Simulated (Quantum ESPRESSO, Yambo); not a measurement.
# Quasiparticle gap of InSe (GaSe-type monolayer) in Yambo, part 2 of 3

Aim: the G0W0 gap of InSe (GaSe-type monolayer) on PBE, step by step.

Quantum ESPRESSO 7.5 and Yambo 5.3.0; PBE and many-body steps on it, plane waves. Known limits of the many-body steps: not at the basis limit; no spin-orbit coupling.

So far. Step 2 (Ground state): The gap is indirect, with the least direct gap 0.06 eV higher. Step 3 (Bands along the symmetry lines): The gap is 1.393 eV, −0.008 eV from the run before at this level.

### 4. Empty states on the mesh, 6×6×1 mesh, 100 bands

Level of this step: DFT, PBE, plane waves, norm-conserving pseudopotentials (Quantum ESPRESSO).

The sums over transitions need many empty states on a uniform mesh; this step solves for them.

pw.in reads:

```
&control
  calculation = 'nscf'
  prefix = 'x'
  outdir = 'o'
  pseudo_dir = 'pseudo'
/
&system
  ibrav = 0
  nat = 4
  ntyp = 2
  ecutwfc = 104.0
  nbnd = 100
  force_symmorphic = .true.
/
&electrons
  conv_thr = 1e-9
  electron_maxstep = 80
  diago_full_acc = .true.
  diago_thr_init = 5e-6
/
ATOMIC_SPECIES
  In 114.82 In.upf
  Se 78.971 Se.upf
CELL_PARAMETERS angstrom
  4.0864135030 0.0000000002 0.0000000000
  -2.0432067517 3.5389379039 0.0000000000
  0.0000000000 0.0000000000 19.0000000000
ATOMIC_POSITIONS crystal
  In 0.3333333333 0.6666666667 0.5743515702
  In 0.3333333333 0.6666666667 0.4256484298
  Se 0.6666666667 0.3333333333 0.6414181202
  Se 0.6666666667 0.3333333333 0.3585818798
K_POINTS automatic
  6 6 1 0 0 0
```

The run is started by

```
$ OMP_NUM_THREADS=1 mpirun -n 4 pw.x -nk 4 -in pw.in > pw.out
```

Output:

```text
[banner, memory and clock lines left out]
Program PWSCF v.7.5 starts

     Atomic positions and unit cell read from directory:
     o/x.save/

     Message from routine setup:
     using ibrav=0 with symmetry is DISCOURAGED, use correct ibrav instead

     G-vector sticks info

     bravais-lattice index     =            0
     lattice parameter (alat)  =       7.7222  a.u.
     unit-cell volume          =    1854.2379 (a.u.)^3
     number of atoms/cell      =            4
     number of atomic types    =            2
     number of electrons       =        90.00
     number of Kohn-Sham states=          100
     kinetic-energy cutoff     =     104.0000  Ry
     charge density cutoff     =     416.0000  Ry
     Exchange-correlation= PBE
                           (   1   4   3   4   0   0   0)

     celldm(1)=   7.722202  celldm(2)=   0.000000  celldm(3)=   0.000000
     celldm(4)=   0.000000  celldm(5)=   0.000000  celldm(6)=   0.000000

     crystal axes: (cart. coord. in units of alat)
               a(1) = (   1.000000   0.000000   0.000000 )
               a(2) = (  -0.500000   0.866025   0.000000 )
               a(3) = (   0.000000   0.000000   4.649554 )

     reciprocal axes: (cart. coord. in units 2 pi/alat)
               b(1) = (  1.000000  0.577350 -0.000000 )
               b(2) = ( -0.000000  1.154701  0.000000 )
               b(3) = (  0.000000 -0.000000  0.215074 )
     Pseudo is Norm-conserving + core correction, Zval = 21.0
     Generated using ONCVPSP code by D. R. Hamann
     Using radial grid of 1964 points,  6 beta functions with:
     Pseudo is Norm-conserving + core correction, Zval = 24.0
     Generated using ONCVPSP code by D. R. Hamann
     Using radial grid of 1214 points,  6 beta functions with:
     In               21.00   114.82000     In( 1.00)
     Se               24.00    78.97100     Se( 1.00)

     12 Sym. Ops. (no inversion) found

   Cartesian axes

     site n.     atom                  positions (alat units)
         1        In     tau(   1) = (  -0.0000000   0.5773503   2.6704786  )
         2        In     tau(   2) = (  -0.0000000   0.5773503   1.9790753  )
         3        Se     tau(   3) = (   0.5000000   0.2886751   2.9823081  )
         4        Se     tau(   4) = (   0.5000000   0.2886751   1.6672458  )

     number of k points=     7
                       cart. coord. in units 2pi/alat
        k(    1) = (   0.0000000   0.0000000   0.0000000), wk =   0.0555556
        k(    2) = (  -0.0000000   0.1924501   0.0000000), wk =   0.3333333
        k(    3) = (  -0.0000000   0.3849002   0.0000000), wk =   0.3333333
        k(    4) = (   0.0000000  -0.5773503   0.0000000), wk =   0.1666667
        k(    5) = (   0.1666667   0.2886751   0.0000000), wk =   0.3333333
        k(    6) = (   0.1666667   0.4811252   0.0000000), wk =   0.6666667
        k(    7) = (   0.3333333   0.5773503   0.0000000), wk =   0.1111111

     Dense  grid:   265655 G-vectors     FFT dimensions: (  54,  54, 240)

     The potential is recalculated from file :
     o/x.save/charge-density

     Starting wfcs are   52 randomized atomic wfcs +   48 random wfcs

     Band Structure Calculation

     End of band structure calculation

          k = 0.0000 0.0000 0.0000 ( 33249 PWs)   bands (ev):

  -206.9629-206.9629-146.4546-146.4546-146.4546-146.4546-146.4105-146.4105
  -114.6401-114.6388 -73.1248 -73.1248 -73.1232 -73.1232 -73.0993 -73.0792
   -46.6363 -46.6363 -46.6363 -46.6363 -46.5932 -46.5932 -46.5932 -46.5932
   -46.5782 -46.5782 -13.9528 -13.7800 -13.7800 -13.7034 -13.7034 -13.6966
   -13.6966 -13.5358 -13.5358 -13.5016 -12.3650 -12.2465  -5.1564  -2.9101
[...]
18.9580  19.7573  19.7574  20.0215

          k =-0.0000 0.1925 0.0000 ( 33282 PWs)   bands (ev):

  -206.9629-206.9629-146.4546-146.4546-146.4546-146.4546-146.4105-146.4105
  -114.6401-114.6388 -73.1248 -73.1248 -73.1233 -73.1233 -73.0993 -73.0792
[...]
20.5449  20.5959  20.6764  20.7345

          k =-0.0000 0.3849 0.0000 ( 33208 PWs)   bands (ev):

  -206.9629-206.9629-146.4546-146.4546-146.4546-146.4546-146.4105-146.4105
  -114.6401-114.6388 -73.1249 -73.1248 -73.1234 -73.1233 -73.0993 -73.0792
[...]
16.3551  16.3560  16.5813  16.6686  17.1798  17.5576  17.5635  17.7960
    17.8335  18.1585  18.5144  18.7444  18.8997  19.4086  19.8670  20.1400
    20.2993  20.4305  20.5813  20.7776

          k = 0.0000-0.5774 0.0000 ( 33194 PWs)   bands (ev):

     [... further k-points ...]

     highest occupied, lowest unoccupied level (ev):     0.1015    1.5007

     XML data file, pseudopotentials, collected wavefunctions
```

Run time: 41 s. Hardware: 4 MPI ranks of Intel Xeon 6975P-C (Granite Rapids), shared host; peak memory 1.8 GiB; 2.5 min of CPU time.

This step gave:

* gap: 1.399 eV
* k of the valence top: 0, 0.1667, 0
* k of the conduction bottom: 0, 0, 0
* least direct gap: 1.465 eV
* k points computed: 7
* lowest point of the top converged band, above the valence top: 19.92 eV

On this mesh the gap is 1.399 eV.

### 5. Conversion and set-up

This step: Yambo 5.3.0; conversion and set-up on PBE, plane waves, norm-conserving pseudopotentials.

The states are converted to the many-body program's format and the q mesh is built.

The run is started by

```
$ (cd o/x.save; p2y > p2y.log; mv SAVE ../..); yambo > setup.log
```

Output:

```text
 Yambo, version 5.3.0

 [02] CORE Variables Setup
 =========================

  [02.01] Unit cells
  ==================

  Cell kind             :  HCP
  Atoms in the cell     :  In  Se
  number of In atoms    :  2
  number of Se atoms    :  2

  List of atomic masses
  Mass of In    :  114.8200
  Mass of Se    :  78.97100

  List of atomic coordinates    : [cc]
  In1       : -0.63807E-09   4.4584       20.622      order 1
  In2       : -0.63807E-09   4.4584       15.283      order 2
  Se1       :   3.86110   2.22921  23.02999  order 3
  Se2       :   3.86110   2.22921  12.87481  order 4

  Alat factors          :   7.72220   6.68762  35.90480 [a.u.]
  Direct lattice volume :   1854.24    [a.u.]
  Direct lattice vectors:  A[ 1 ]  A[ 2 ]  A[ 3 ]
   A[ 1 ]:   1.0000      0.56514E-10   0.0000      [iru]
    7.7222      0.37795E-09   0.0000      [cc]
   A[ 2 ]: -0.500000  1.000000  0.000000  [iru]
  -3.861101  6.687623  0.000000  [cc]
   A[ 3 ]:  0.000000  0.000000  1.000000  [iru]
    0.00000   0.00000  35.90480  [cc]

  Recip. lattice volume :  0.133775 [a.u.]
  Recip. lattice vectors:  B[ 1 ]  B[ 2 ]  B[ 3 ]
   B[ 1 ]:  1.000000  0.500000  0.000000  [iku]
   0.813652  0.469762 -0.000000  [cc]
   B[ 2 ]: -0.56514E-10   1.0000       0.0000      [iku]
  -0.45983E-10  0.93952       0.0000      [cc]
   B[ 3 ]:  0.000000  0.000000  1.000000  [iku]
   0.000000 -0.000000  0.174996  [cc]

  [02.02] Symmetries
  ==================

  Inversion symmetry    : yes
  Spatial inversion     : no
  Inversion index       :  13
  K-space Time-reversal : yes
  Magnetic symmetries   : no
  Time-reversal derived K-space symmetries:  13  24
  Group table correct   : yes
  Symmetries units      :  [cc]

   [S  1]:   1.0000      0.85680E-26   0.0000     -0.58536E-16   1.0000       0.0000       0.0000       0.0000       1.0000
   [S  2]:  -1.0000     -0.97885E-10   0.0000     -0.11303E-09   1.0000       0.0000       0.0000       0.0000      -1.0000
   [S  3]: -0.500000  0.866025  0.000000 -0.866025 -0.500000  0.000000  0.000000  0.000000  1.000000
[...]
[S  9]: -0.500000 -0.866025  0.000000  0.866025 -0.500000  0.000000  0.000000  0.000000 -1.000000
   [S 10]: -0.500000  0.866025  0.000000 -0.866025 -0.500000  0.000000  0.000000  0.000000 -1.000000
     [... 12 further rows ...]
   [S*23]: -0.500000 -0.866025 -0.000000 -0.866025  0.500000 -0.000000 -0.000000 -0.000000 -1.000000
   [S*24]: -0.500000  0.866025 -0.000000  0.866025  0.500000 -0.000000 -0.000000 -0.000000 -1.000000

  [02.03] Reciprocal space
  ========================

  nG shells         :  11364
  nG charge         :  265655
  nG WFs            :   38683
  nC WFs            :   33282
  G-vecs. in first 80 shells:  [ Number ]
     1    3    5    7    9   11   17   29   41
    43   55   67   69   81   83   95  107  109
   115  127  139  151  163  165  177  189  201
[...]
K/Q-points units:
  rlu = crystal or reduced units; cc = cartesian coordinates; iku = interal k-units

  K [1]          [rlu]:  0.000000  0.000000  0.000000
         WF components:   33249
  K [2]          [rlu]: -0.10567E-26  0.16667       0.0000
         WF components:   33282
  K [3]          [rlu]:  0.11177E-26  0.33333       0.0000
         WF components:   33208
  K [4]          [rlu]: -0.16887E-27 -0.50000       0.0000
         WF components:   33194
  K [5]          [rlu]:  0.166667  0.166667  0.000000
         WF components:   33237
  K [6]          [rlu]:  0.166667  0.333333  0.000000
         WF components:   33157
  K [7]          [rlu]:  0.333333  0.333333  0.000000
         WF components:   33240

  [02.05] Energies & Occupations
  ==============================

  [X] === General ===
  [X] Electronic Temperature                        :  0.000000  0.000000 [eV K]
  [X] Bosonic    Temperature                        :  0.000000  0.000000 [eV K]
  [X] Finite Temperature mode                       : no
  [X] El. density                                   :  0.32755E+24 [cm-3]
  [X] Fermi Level                                   :  0.101469 [eV]

  [X] === Gaps and Widths ===
  [X] Conduction Band Min                           :  1.399258 [eV]
  [X] Valence Band Max                              :  0.000000 [eV]
  [X] Filled Bands                                  :   45
  [X] Empty Bands                                   :   46  100
  [X] Direct Gap                                    :  1.464548 [eV]
  [X] Direct Gap localized at k                     :  1
  [X] Indirect Gap                                  :  1.399258 [eV]
  [X] Indirect Gap between kpts                     :  2  1
  [X] Last valence band width                       :  1.071042 [eV]
  [X] 1st conduction band width                     :  1.444195 [eV]

  E @ K [1]:  [eV]
  -207.0644 -207.0644 -146.5560 -146.5560 -146.5560 -146.5560 -146.5119 -146.5119
[...]
occ @ K [1]
[...]
E @ K [2]:  [eV]
[...]
occ @ K [2]
[...]
E @ K [3]:  [eV]
[...]
occ @ K [3]
[...]
E @ K [4]:  [eV]
[...]
occ @ K [4]
[...]
E @ K [5]:  [eV]
[...]
occ @ K [5]
[...]
E @ K [6]:  [eV]
[...]
occ @ K [6]
[...]
E @ K [7]:  [eV]
[...]
occ @ K [7]
[...]
0.000000  0.000000  0.000000  0.000000  0.000000  0.000000  0.000000  0.000000
   0.000000  0.000000  0.000000  0.000000  0.000000  0.000000  0.000000  0.000000

 [03] Transferred momenta grid and indexing
 ==========================================

 IBZ Q-points                                      :   7
 BZ  Q-points                                      :   36

 K/Q-points units:
 rlu = crystal or reduced units; cc = cartesian coordinates; iku = interal k-units

 Q [1]          [rlu]:  0.000000  0.000000  0.000000
 Q [2]          [rlu]: -0.11265E-16  0.16667       0.0000
 Q [3]          [rlu]: -0.22530E-16  0.33333       0.0000
 Q [4]          [rlu]:  0.33796E-16 -0.50000       0.0000
 Q [5]          [rlu]:  0.166667  0.166667  0.000000
 Q [6]          [rlu]:  0.166667  0.333333  0.000000
 Q [7]          [rlu]:  0.333333  0.333333  0.000000

  [03.01] X indexes
  =================

   [03.01.01] Sigma indexes
   ========================

 [06] Game Over & Game summary
```

(Continued in part 3 of 3.)

[Paths, hosts, dates, memory and timing lines, banners, echoed tables and standing remarks are left out of the program output.]

[Logs are printed without paths, hosts, clocks, repeated set-up lines and the standing remarks that a program may print on its own settings, such as how far it seeks lower states.]

[Runs of the session that timed out or met a known fault of the program may be left out.]

[Hosts, paths, dates, database ids (printed as entryN), source tags and the programs' standing remarks are cut or masked in the printed files.]
